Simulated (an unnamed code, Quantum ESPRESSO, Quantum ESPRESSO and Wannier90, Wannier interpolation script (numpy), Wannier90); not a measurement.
# Berry curvature and Hall response of 1T MoBr2 monolayer

Wanted: a Wannier model of 1T MoBr2 monolayer with spin–orbit coupling, checked against the run, and its Hall response.

Program: Quantum ESPRESSO and Wannier90. Level of theory: PBE, plane waves, spinors with spin–orbit coupling; Wannier interpolation. Results are calculated unless marked as measured.

Report form: the programs' logs are mostly left out.

**1. Set-up**

The cell holds 3 atoms: 1 Mo and 2 Br. Its edges and angles: a = 3.759 Å, b = 3.759 Å, c = 16.160 Å, α = 90.0°, β = 90.0°, γ = 120.0°. own sheet built from covalent radii, 13 A of vacuum; start for a relaxation. Vacuum lies along c.

Coordinates:

```cif
data_structure
_symmetry_space_group_name_H-M 'P 1'
_symmetry_Int_Tables_number 1
_cell_length_a 3.7593
_cell_length_b 3.7593
_cell_length_c 16.1600
_cell_angle_alpha 90.000
_cell_angle_beta 90.000
_cell_angle_gamma 120.000
_cell_volume 197.78
loop_
_atom_site_label
_atom_site_type_symbol
_atom_site_fract_x
_atom_site_fract_y
_atom_site_fract_z
_atom_site_occupancy
Mo1 Mo 0.00000 0.00000 0.50000 1
Br2 Br 0.33333 0.66667 0.59783 1
Br3 Br 0.66667 0.33333 0.40217 1
```

 

**2. Coarse relaxation**

The built sheet is only a guess, so atoms and in-plane cell are relaxed first, cheaply: no spin–orbit coupling and a coarse mesh. The height of the cell is held.

input.yaml

```yaml
crystal:
  lattice:
    - [3.75928, 0.0, 0.0]
    - [-1.87964, 3.255632, 0.0]
    - [0.0, 0.0, 16.16]
  atoms:
    - { symbol: Mo, position: [0.0, 0.0, 0.5], spin: 2.0 }
    - { symbol: Br, position: [0.33333333, 0.66666667, 0.59783434] }
    - { symbol: Br, position: [0.66666667, 0.33333333, 0.40216566] }
magnetization:
  spin_polarized: true
kpoints:
  mp_grid: { grid: [5, 5, 1] }
scf:
  occupations: { method: fermi_dirac, width: 0.05 }
  max_iter: 100
  lower_state_search: "off"
hamiltonian:
  xc: pbe
  pseudopotentials: { kind: paw, paw: { folder: soft_1 } }
relax:
  adjacent_minimum: "off"
  f_tol: 0.05
  max_steps: 40
  cell: { fix: [c, alpha, beta] }
```

The run is started by

```sh
dft run input.yaml --threads 4 --pin off --max-ram 10240MiB --backend cpu --events-out ev --progress --plain --runs-dir out
```

It took 3.7 s on 4 threads of Arm Neoverse V2, shared host; peak memory 0.44 GiB.

Relaxation path:

| step | energy less that of the first step (eV) | largest force component (eV/Å) | pressure (GPa) | volume (Å³) |
| --- | --- | --- | --- | --- |
| 1 | 0.0000 | 0.4422 | -1.06 | 197.78 |
| 2 | 0.0118 | 0.6010 | 1.22 | 195.08 |
| 3 | -0.0324 | 0.0435 | -0.12 | 195.44 |
| 4 | -0.0328 | 0.0057 | 0.01 | 194.89 |
| 5* | -0.0327 | 0.0058 | 0.01 | 194.89 |

Relaxation steps marked * repeat the geometry before them on a plane-wave basis chosen anew for their cell, so energy and pressure can jump there. Relaxation step 2 was tried and not accepted.

The run keeps the 12 symmetry operations that it works with, so distortions that break them were not tested.

| cell as run | before | after | change |
| --- | --- | --- | --- |
| a (Å) | 3.759 | 3.732 | -0.7 % |
| b (Å) | 3.759 | 3.732 | -0.7 % |

The atoms that moved most (Å, along periodic axes as changes of fractional coordinates times the final cell, across vacuum about the mean position):

| atom | dx | dy | dz | length |
| --- | --- | --- | --- | --- |
| Br3 | 0.000 | 0.000 | 0.052 | 0.052 |
| Br2 | 0.000 | 0.000 | -0.052 | 0.052 |

Final coordinates:

```xyz
3
Lattice="3.7318 0.0000 0.0000 -1.8659 3.2318 0.0000 0.0000 0.0000 16.1600" Properties=species:S:1:pos:R:3
Mo    0.0000    0.0000    8.0800
Br    0.0000    2.1545    9.6095
Br    1.8659    1.0773    6.5505
```

**3. Relaxation**

A finer mesh and a tighter force limit finish the relaxation; a new start also renews the basis for the changed cell.

input.yaml, the sections that differ from step 2:

```yaml
crystal:
  lattice:
    - [3.7317613087, 0.0, 0.0]
    - [-1.8658806544, 3.2318000942, 0.0]
    - [0.0, 0.0, 16.16]
  atoms:
    - { symbol: Mo, position: [0.0, 0.0, 0.5], spin: 2.0 }
    - { symbol: Br, position: [0.3333333333, 0.6666666667, 0.5946448037] }
    - { symbol: Br, position: [0.6666666667, 0.3333333333, 0.4053551963] }
kpoints:
  mp_grid: { grid: [7, 7, 1] }
relax:
  adjacent_minimum: "off"
  f_tol: 0.01
  max_steps: 60
  cell: { fix: [c, alpha, beta] }
# magnetization, scf, hamiltonian: as in step 2
```

The job ended after 3.7 s (4 threads; peak memory 0.44 GiB; 13 s of CPU time).

Step by step:

| step | energy less that of the first step (eV) | largest force component (eV/Å) | pressure (GPa) | volume (Å³) |
| --- | --- | --- | --- | --- |
| 1 | 0.0000 | 0.0258 | -0.01 | 194.89 |
| 2 | -0.0005 | 0.0223 | -0.07 | 193.90 |
| 3 | -0.0006 | 0.0059 | -0.02 | 193.47 |
| 4* | -0.0006 | 0.0058 | -0.02 | 193.47 |

Relaxation steps marked * repeat the geometry before them on a plane-wave basis chosen anew for their cell, so energy and pressure can jump there.

Forces are held to the 12 operations that the run works with; a distortion that breaks them can't arise in this run.

| cell as run | before | after | change |
| --- | --- | --- | --- |
| a (Å) | 3.732 | 3.718 | -0.4 % |
| b (Å) | 3.732 | 3.718 | -0.4 % |

The atoms that moved most (Å, along periodic axes as changes of fractional coordinates times the final cell, across vacuum about the mean position):

| atom | dx | dy | dz | length |
| --- | --- | --- | --- | --- |
| Br3 | 0.000 | 0.000 | -0.013 | 0.013 |
| Br2 | 0.000 | 0.000 | 0.013 | 0.013 |

Final coordinates:

```xyz
3
Lattice="3.7181 0.0000 0.0000 -1.8591 3.2200 0.0000 0.0000 0.0000 16.1600" Properties=species:S:1:pos:R:3
Mo    0.0000    0.0000    8.0800
Br    0.0000    2.1466    9.6226
Br    1.8591    1.0733    6.5374
```

The relaxations use PAW potentials, the runs below norm-conserving ones.

**4. Self-consistent run**

Without spin–orbit coupling the anomalous Hall conductivity of a collinear magnet vanishes, so the run uses two-component states. It also sets the energy scale for the windows of the Wannier step. With the coupling on, the direction of the moments lowers the symmetry and decides which components may be finite.

Starting order: parallel moments, majority spin along (0.00, 0.00, 1.00).

scf.in

```
&control
  calculation = 'scf', prefix = 'w', outdir = './tmp', pseudo_dir = './pseudo'
/
&system
  ibrav = 0, nat = 3, ntyp = 2
  ecutwfc = 68
  occupations = 'smearing', smearing = 'fd', degauss = 0.003675
  nbnd = 39
  noncolin = .true., lspinorb = .true.
  starting_magnetization(1) = 0.214, angle1(1) = 0.0000, angle2(1) = 0.0000
/
&electrons
  conv_thr = 1e-09, mixing_beta = 0.4, mixing_mode = 'plain', electron_maxstep = 100
/
CELL_PARAMETERS angstrom
 3.71810271 0.00000000 -0.00000000
 -1.85905135 3.21997140 0.00000000
 -0.00000000 0.00000000 16.16000000
ATOMIC_SPECIES
 Mo 1.0 Mo.upf
 Br 1.0 Br.upf
ATOMIC_POSITIONS crystal
 Mo 0.00000000 -0.00000000 0.50000000
 Br 0.33333333 0.66666667 0.59545740
 Br 0.66666667 0.33333333 0.40454260
K_POINTS automatic
 7 7 1 0 0 0
```

The run is started by

```sh
OMP_NUM_THREADS=1 mpirun -n 4 pw.x -nk 4 -in scf.in > scf.out
```

This step gave:

```
Fermi energy           : 1.267 eV
magnetization          : 0, 0, 1.99 μB
absolute magnetization : 2.04 μB
```

Spin moment in the sphere by atom:

| atom | x (μB) | y (μB) | z (μB) | size |
| --- | --- | --- | --- | --- |
| Mo1 | 0.00 | 0.00 | 1.54 | 1.54 |
| Br2 | 0.00 | 0.00 | 0.02 | 0.02 |
| Br3 | 0.00 | 0.00 | 0.02 | 0.02 |

The run ends ferromagnetic, in the typed pattern.

**5. Reference path**

A path that lies mostly off the mesh serves as the test of the interpolation.

bands.in

```
&control
  calculation = 'bands', prefix = 'w', outdir = './tmp', pseudo_dir = './pseudo', verbosity = 'low'
/
&system
  ibrav = 0, nat = 3, ntyp = 2
  ecutwfc = 68
  occupations = 'smearing', smearing = 'fd', degauss = 0.003675
  nbnd = 39
  noncolin = .true., lspinorb = .true.
  starting_magnetization(1) = 0.214, angle1(1) = 0.0000, angle2(1) = 0.0000
/
&electrons
  conv_thr = 1e-09, mixing_beta = 0.4, mixing_mode = 'plain', electron_maxstep = 100, diago_full_acc = .true.
/
CELL_PARAMETERS angstrom
 3.71810271 0.00000000 -0.00000000
 -1.85905135 3.21997140 0.00000000
 -0.00000000 0.00000000 16.16000000
ATOMIC_SPECIES
 Mo 1.0 Mo.upf
 Br 1.0 Br.upf
ATOMIC_POSITIONS crystal
 Mo 0.00000000 -0.00000000 0.50000000
 Br 0.33333333 0.66666667 0.59545740
 Br 0.66666667 0.33333333 0.40454260
K_POINTS crystal_b
4
 0.00000000 0.00000000 0.00000000 10
 0.50000000 -0.00000000 0.00000000 10
 0.33333333 0.33333333 0.00000000 10
 0.00000000 0.00000000 0.00000000 10
```

The run is started by

```sh
OMP_NUM_THREADS=1 mpirun -n 4 pw.x -nk 4 -in bands.in > bands.out
```

**6. States on the Wannier mesh**

This interface needs every point of a uniform mesh, without symmetry, and many empty states for the outer window.

nscf.in

```
&control
  calculation = 'nscf', prefix = 'w', outdir = './tmp', pseudo_dir = './pseudo', verbosity = 'low'
/
&system
  ibrav = 0, nat = 3, ntyp = 2
  ecutwfc = 68
  occupations = 'smearing', smearing = 'fd', degauss = 0.003675
  nbnd = 102
  noncolin = .true., lspinorb = .true.
  starting_magnetization(1) = 0.214, angle1(1) = 0.0000, angle2(1) = 0.0000
  nosym = .true., noinv = .true.
/
&electrons
  conv_thr = 1e-09, mixing_beta = 0.4, mixing_mode = 'plain', electron_maxstep = 100, diago_full_acc = .true.
/
CELL_PARAMETERS angstrom
 3.71810271 0.00000000 -0.00000000
 -1.85905135 3.21997140 0.00000000
 -0.00000000 0.00000000 16.16000000
ATOMIC_SPECIES
 Mo 1.0 Mo.upf
 Br 1.0 Br.upf
ATOMIC_POSITIONS crystal
 Mo 0.00000000 -0.00000000 0.50000000
 Br 0.33333333 0.66666667 0.59545740
 Br 0.66666667 0.33333333 0.40454260
K_POINTS crystal
16
 0.0000000000 0.0000000000 0.0000000000 0.06250000
 0.0000000000 0.2500000000 0.0000000000 0.06250000
 0.0000000000 0.5000000000 0.0000000000 0.06250000
 ... (the rest of the uniform mesh)
```

The run is started by

```sh
OMP_NUM_THREADS=1 mpirun -n 4 pw.x -nk 4 -in nscf.in > nscf.out
```

**7. Overlaps, projections and spin matrices**

Overlaps between neighbouring points give spreads and the position operator; the spin matrices serve the spin current.

pw2wan.in

```
&inputpp
  outdir = './tmp', prefix = 'w', seedname = 'w'
  write_mmn = .true., write_amn = .true., write_spn = .true., spn_formatted = .true.
/
```

The run is started by

```sh
OMP_NUM_THREADS=1 mpirun -n 4 pw2wannier90.x -in pw2wan.in > pw2wannier90.out
```

**8. Wannier90**

The subspace is chosen for smoothness across the zone with the frozen states kept; with no localisation steps the functions are the projections of the trial orbitals on that subspace.

w.win

```
num_wann = 28
num_bands = 94
exclude_bands = 1-8
dis_win_max = 18.63
dis_froz_max = 3.41
dis_num_iter = 100
dis_conv_tol = 1e-7
dis_mix_ratio = 0.8
num_iter = 0
conv_tol = 1e-6
conv_window = 4
num_print_cycles = 50
guiding_centres = true
spinors = true
spn_formatted = true
write_u_matrices = true
begin projections
f=0.000000,-0.000000,0.500000:s;d
f=0.333333,0.666667,0.595457:s;p
f=0.666667,0.333333,0.404543:s;p
end projections
begin unit_cell_cart
ang
 3.71810271 0.00000000 -0.00000000
 -1.85905135 3.21997140 0.00000000
 -0.00000000 0.00000000 16.16000000
end unit_cell_cart
begin atoms_frac
Mo 0.00000000 -0.00000000 0.50000000
Br 0.33333333 0.66666667 0.59545740
Br 0.66666667 0.33333333 0.40454260
end atoms_frac
mp_grid = 4 4 1
begin kpoints
 0.0000000000 0.0000000000 0.0000000000
 0.0000000000 0.2500000000 0.0000000000
 0.0000000000 0.5000000000 0.0000000000
 ... (the rest of the uniform mesh)
end kpoints
```

The run is started by

```sh
OMP_NUM_THREADS=1 mpirun -n 4 wannier90.x w > wannier90.out
```

Numbers from this step:

```yaml
gauge_invariant_spread: 34.43 Å²
diagonal_spread: 0.01900 Å²
off_diagonal_spread: 8.647 Å²
total_spread: 43.09 Å²
```

**9. Check of the interpolation**

Before any sum the model is held against the path.

w.win

```
(the same file with)
geninterp = true
```

The run is started by

```sh
OMP_NUM_THREADS=1 postw90.x w > geninterp.out
```

Wall time 0.5 s (1 MPI rank).

Wannier model against the run's bands. Electronic bands along the path, in eV, zero at the Fermi level; # counts the bands kept:

| point | #11 | #12 | #13 | #14 | #15 | #16 | #17 | #18 |
| --- | --- | --- | --- | --- | --- | --- | --- | --- |
| Γ | -1.58 | -1.57 | -1.28 | -0.28 | -0.28 | 0.05 | 1.02 | 1.15 |
| halfway | -1.83 | -0.88 | -0.71 | -0.58 | 0.55 | 0.68 | 0.74 | 1.10 |
| M | -2.16 | -1.03 | -0.57 | -0.32 | 1.08 | 1.31 | 1.40 | 1.82 |
| halfway | -1.60 | -0.62 | -0.51 | -0.38 | 0.95 | 1.08 | 1.16 | 1.69 |
| K | -1.08 | -0.78 | -0.65 | 0.53 | 0.60 | 0.73 | 1.27 | 1.30 |
| halfway | -1.43 | -1.19 | -0.48 | -0.07 | -0.01 | 0.83 | 1.01 | 1.12 |
| Γ | -1.58 | -1.57 | -1.28 | -0.28 | -0.28 | 0.05 | 1.02 | 1.15 |

The same for DFT:

| point | #11 | #12 | #13 | #14 | #15 | #16 | #17 | #18 |
| --- | --- | --- | --- | --- | --- | --- | --- | --- |
| Γ | -1.58 | -1.57 | -1.28 | -0.28 | -0.28 | 0.05 | 1.02 | 1.15 |
| M | -2.16 | -1.03 | -0.57 | -0.32 | 1.08 | 1.31 | 1.40 | 1.82 |
| K | -1.08 | -0.77 | -0.63 | 0.50 | 0.61 | 0.73 | 1.26 | 1.27 |
| Γ | -1.58 | -1.57 | -1.28 | -0.28 | -0.28 | 0.05 | 1.02 | 1.15 |

Read from the output:

| Item | Value |
| --- | --- |
| miss along the path near the Fermi energy, r.m.s. | 0.0174 eV |
| miss along the path near the Fermi energy, largest | 0.0765 eV |

**10. Hall conductivity by postw90**

postw90 sums the same curvature point by point at zero temperature, here on a coarse mesh as a check of size and sign.

w.win

```
(the same file with)
berry = true
berry_task = ahc
berry_kmesh = 48 48 1
fermi_energy_min = 0.2669
fermi_energy_max = 2.2669
fermi_energy_step = 0.1
```

The run is started by

```sh
OMP_NUM_THREADS=1 mpirun -n 4 postw90.x w > ahc.out
```

T = 0 K, mesh [48, 48, 1]. Anomalous Hall conductivity, xy against shift of the Fermi energy, zero at the Fermi energy typed for the model:

| shift of the Fermi energy (eV) | anomalous Hall conductivity, xy (e²/h) |
| --- | --- |
| -1.000 | -0.034 |
| -0.900 | 0.042 |
| -0.800 | 0.234 |
| -0.700 | 0.429 |
| -0.600 | 1.16 |
| -0.500 | 0.384 |
| -0.400 | -0.025 |
| -0.300 | 0.005 |
| -0.200 | 0.043 |
| -0.100 | 1.62 |
| 0.000 | 0.329 |
| 0.100 | 0.075 |
| 0.200 | -0.108 |
| 0.300 | -0.187 |
| 0.400 | -0.253 |
| 0.500 | -0.176 |
| 0.600 | -0.039 |
| 0.700 | -0.653 |
| 0.800 | -0.54 |
| 0.900 | 1.01 |
| 1.000 | -0.94 |

The scan is centred on the Fermi energy typed for the model. At zero temperature and on this coarse mesh it is a rough check: at zero shift it gives 0.329 against 0.302 from the script's dense sum.

[end of part 1 of 2]

[Logs and program files are shortened in this print: banners, set-up blocks, solver, clock and traceback lines can be left out without a mark of their own.]

[Logs are printed without paths, hosts, clocks, repeated set-up lines and the standing remarks that a program may print on its own settings, such as how far it seeks lower states.]

[Hosts, paths, dates, database ids (printed as entryN), source tags and the programs' standing remarks are cut or masked in the printed files.]

[Where a cell is said to come from a database of computed structures, the database is the Materials Project.]

[Lattice constants of own cells that a recipe calls measured were typed without a cited source.]

[This study's Quantum ESPRESSO runs used version 7.5.]
